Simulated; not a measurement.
## Bands, cutoff and cost in G0W0 for TeWSe (2H monolayer (Janus))

How do accuracy and time trade against each other in G0W0 on TeWSe (2H monolayer (Janus))?

Main program and level: unnamed code; G0W0 on PBEsol, plane waves, PAW; PAW set soft_1.

Most raw output is cut from this account.

### Step 1. Set-up

The cell holds 3 atoms: 1 W, 1 Se and 1 Te. Its edges and angles: a = 3.381 Å, b = 3.381 Å, c = 30.200 Å, α = 90.0°, β = 90.0°, γ = 120.0°. Vacuum lies along c.

The structure was relaxed with PBEsol. The runs that relaxed it are not among those shown. Spin-orbit coupling is left out unless a step names it. The Coulomb interaction is cut off across the vacuum.

### Step 2. 95 empty bands, screening to 27 eV

G0W0 replaces the xc potential by the self-energy, built once from these orbitals. Only a window of levels is corrected, while the sums run over the empty bands that the input names. This step takes PAW set soft_1 files.

Input file input.yaml:

```yaml
crystal:
  lattice:
    - [3.3814410947, 0.0, 0.0]
    - [-1.6907205473, 2.9284138894, 0.0]
    - [0.0, 0.0, 30.2]
  atoms:
    - { symbol: W, position: [0.3333333333, 0.6666666667, 0.5041438532] }
    - { symbol: Se, position: [0.6666666667, 0.3333333333, 0.5577226774] }
    - { symbol: Te, position: [0.6666666667, 0.3333333333, 0.4422773226] }
  periodic: [true, true, false]
kpoints:
  mp_grid: { grid: [6, 6, 1] }
hamiltonian:
  xc: pbesol
  pseudopotentials: { kind: paw, paw: { folder: soft_1 }, xc_functional: pbe }
scf:
  occupations: { method: fixed }
gw:
  n_empty_bands: 95
  ecut_chi: 27.0
  qp_bands: [v2, c2]
  qp_kpoints: band_edges
  screening: { model: contour_deformation }
```

Started as:

```
$ dft run input.yaml --threads 4 --pin off --max-ram 17510MiB --backend cpu --events-out ev --progress --plain --runs-dir out
```

It took 29 s on 4 threads of Arm Neoverse V1, shared host; peak memory 1 GiB; 1.8 min of CPU time.

This step gave:

* bands summed: 118
* plane waves in the screening matrix: 115
* q-points in the mesh: 36
* G0W0 gap on the mesh: 2.021 eV
* k of the valence top: 0.3333, 0.3333, 0
* k of the conduction bottom: 0.1667, 0.1667, 0
* starting gap on the mesh: 1.497 eV
* Z at the valence top: 0.7350
* Z at the conduction bottom: 0.7441
* least direct G0W0 gap on the computed points: 2.173 eV

The gap on the mesh goes from 1.50 eV to 2.02 eV, a correction of +0.52 eV, though a band edge has moved to another state.

### Step 3. 269 empty bands, screening to 54 eV

Bands and screening cutoff are moved together, since each hides the error of the other.

input.yaml: that of step 2 with these lines changed.

```diff
@@ -18,4 +18,4 @@
 gw:
-  n_empty_bands: 95
-  ecut_chi: 27.0
+  n_empty_bands: 269
+  ecut_chi: 54.0
   qp_bands: [v2, c2]
```

The job ended after 1.9 min (4 threads; peak memory 2.4 GiB; 7.3 min of CPU time).

Numbers from this step:

- bands summed: 292
- plane waves in the screening matrix: 241
- q-points in the mesh: 36
- G0W0 gap on the mesh: 2.075 eV
- k of the valence top: 0.3333, 0.3333, 0
- k of the conduction bottom: 0.1667, 0.1667, 0
- starting gap on the mesh: 1.497 eV
- Z at the valence top: 0.7262
- Z at the conduction bottom: 0.7362
- least direct G0W0 gap on the computed points: 2.168 eV

Against the run with 6×6×1 mesh, 95 empty bands, screening to 27 eV, PAW set soft_1 files, the gap moves by +0.05 eV.

### Step 4. 579 empty bands, screening to 90 eV

input.yaml: that of step 3 with these lines changed.

```diff
@@ -17,5 +17,6 @@
   occupations: { method: fixed }
+  convergence: { dr2_threshold: 1.0e-10 }
 gw:
-  n_empty_bands: 269
-  ecut_chi: 54.0
+  n_empty_bands: 579
+  ecut_chi: 90.0
   qp_bands: [v2, c2]
```

Elapsed: 8.9 min, on 4 threads; peak memory 6.1 GiB.

Numbers from this step:

```
bands summed                                 : 602
plane waves in the screening matrix          : 605
G0W0 gap on the mesh                         : 2.087 eV
k of the valence top                         : 0.3333, 0.3333, 0
k of the conduction bottom                   : 0.1667, 0.1667, 0
starting gap on the mesh                     : 1.497 eV
least direct G0W0 gap on the computed points : 2.157 eV
```

Against the run with 6×6×1 mesh, 269 empty bands, screening to 54 eV, PAW set soft_1 files, the gap moves by +0.012 eV.

### Step 5. Changing the k mesh: 3×3×1 mesh, 269 empty bands, screening to 54 eV, PAW set soft_1 files

Only the mesh changes. It samples the long-range screening, which converges on its own terms. Bands and cutoff differ from the step before, so it is read against an earlier run that matches them.

input.yaml: that of step 4 with these lines changed.

```diff
@@ -11,3 +11,3 @@
 kpoints:
-  mp_grid: { grid: [6, 6, 1] }
+  mp_grid: { grid: [3, 3, 1] }
 hamiltonian:
@@ -17,6 +17,5 @@
   occupations: { method: fixed }
-  convergence: { dr2_threshold: 1.0e-10 }
 gw:
-  n_empty_bands: 579
-  ecut_chi: 90.0
+  n_empty_bands: 269
+  ecut_chi: 54.0
   qp_bands: [v2, c2]
```

It took 28 s on 4 threads; peak memory 1.7 GiB; 1.7 min of CPU time.

Numbers from this step:

* bands summed: 292
* plane waves in the screening matrix: 241
* G0W0 gap on the mesh: 2.002 eV
* k of the valence top: 0.3333, 0.3333, 0
* k of the conduction bottom: 0.3333, 0.3333, 0
* starting gap on the mesh: 1.479 eV
* least direct G0W0 gap on the computed points: 2.002 eV

Against the run with 6×6×1 mesh, 269 empty bands, screening to 54 eV, PAW set soft_1 files, the gap moves by −0.07 eV. A band edge is found at another k point on this mesh.

### Step 6. Changing the k mesh: 9×9×1 mesh, 269 empty bands, screening to 54 eV, PAW set soft_1 files

input.yaml: that of step 5 with these lines changed.

```diff
@@ -11,3 +11,3 @@
 kpoints:
-  mp_grid: { grid: [3, 3, 1] }
+  mp_grid: { grid: [9, 9, 1] }
 hamiltonian:
```

Wall time 6.3 min (4 threads); peak memory 2.3 GiB.

Numbers from this step:

```
bands summed                                 : 292
plane waves in the screening matrix          : 241
G0W0 gap on the mesh                         : 2.159 eV
k of the valence top                         : 0.3333, 0.3333, 0
k of the conduction bottom                   : 0.1111, 0.2222, 0
starting gap on the mesh                     : 1.498 eV
least direct G0W0 gap on the computed points : 2.181 eV
```

Against the run with 3×3×1 mesh, 269 empty bands, screening to 54 eV, PAW set soft_1 files, the gap moves by +0.16 eV. A band edge is found at another k point on this mesh.

### Step 7. Convergence and cost

Times are wall times on 4 threads of Arm Neoverse V1, shared host, good to a factor of about two.

```
 mesh           files            frequency  bands summed  cutoff (eV)  start (eV)  G0W0 (eV)     time  host memory (GiB)
6×6×1  PAW set soft_1  contour deformation           118           27       1.497      2.021     29 s                1.0
6×6×1  PAW set soft_1  contour deformation           292           54       1.497      2.075  1.9 min                2.4
6×6×1  PAW set soft_1  contour deformation           602           90       1.497      2.087  8.9 min                6.1
3×3×1  PAW set soft_1  contour deformation           292           54       1.479      2.002     28 s                1.7
9×9×1  PAW set soft_1  contour deformation           292           54       1.498      2.159  6.3 min                2.3
```

How the two edges are built up, in eV (the quasiparticle level is the starting level plus Σx plus Σc less Vxc):

```
      run               edge  start      Σx     Σc     Vxc     Z     QP
118 bands        valence top  -4.99  -17.81   0.87  -17.41  0.73  -4.52
118 bands  conduction bottom  -3.48  -12.87  -2.90  -16.76  0.74  -2.49
292 bands        valence top  -4.99  -17.81   0.48  -17.41  0.73  -4.91
292 bands  conduction bottom  -3.48  -12.87  -3.24  -16.76  0.74  -2.83
602 bands        valence top  -4.99  -17.81   0.26  -17.41  0.72  -5.13
602 bands  conduction bottom  -3.47  -12.87  -3.45  -16.76  0.73  -3.04
```

 Where G0W0 reorders the edges (118 bands, 292 bands and 602 bands), the two states listed lie further apart at the start than the starting gap.

### Step 8. What came out

| Item | Value |
| --- | --- |
| 118 bands, 27 eV | 2.021 eV |
| 292 bands, 54 eV | 2.075 eV |
| 602 bands, 90 eV | 2.087 eV |
| estimated limit in bands and cutoff | 2.10 eV |
| mesh and start | 6×6×1, PBEsol |

A line in one over the bands through the two highest rungs gives 2.10 eV, +0.01 eV from the top rung; the pair below gives 2.11 eV, so the series converges faster than that law. The rungs stand 0.08 eV (118 bands), 0.02 eV (292 bands) and 0.01 eV (602 bands) from it. From 118 to 602 bands the gap moves by +0.07 eV while the time grows 19-fold. Σc changes by −0.61 eV at the valence top and −0.55 eV at the conduction bottom, so the levels themselves move more than the gap between them. On the 3×3×1 mesh in place of 6×6×1 the gap differs by −0.07 eV, of which −0.02 eV is already in the start. On the 9×9×1 mesh in place of 6×6×1 the gap differs by +0.08 eV, of which +0.001 eV is already in the start. The cheapest rung within 0.1 eV of this estimate is that with 118 bands (29 s). The mesh in the plane is coarse for a sheet; gap and any exciton binding can still move on denser ones. The many-body steps are scalar-relativistic: spin-orbit coupling is not in them.

[Paths, hosts, dates, memory and timing lines, banners, echoed tables and standing remarks are left out of the program output.]

[Logs are printed without paths, hosts, clocks, repeated set-up lines and the standing remarks that a program may print on its own settings, such as how far it seeks lower states.]

[Runs of the session that timed out or met a known fault of the program may be left out.]

[Cells called generated may have been cut or substituted from an entry of the Crystallography Open Database or the Materials Project.]

[Hosts, paths, dates, database ids (printed as entryN), source tags and the programs' standing remarks are cut or masked in the printed files.]
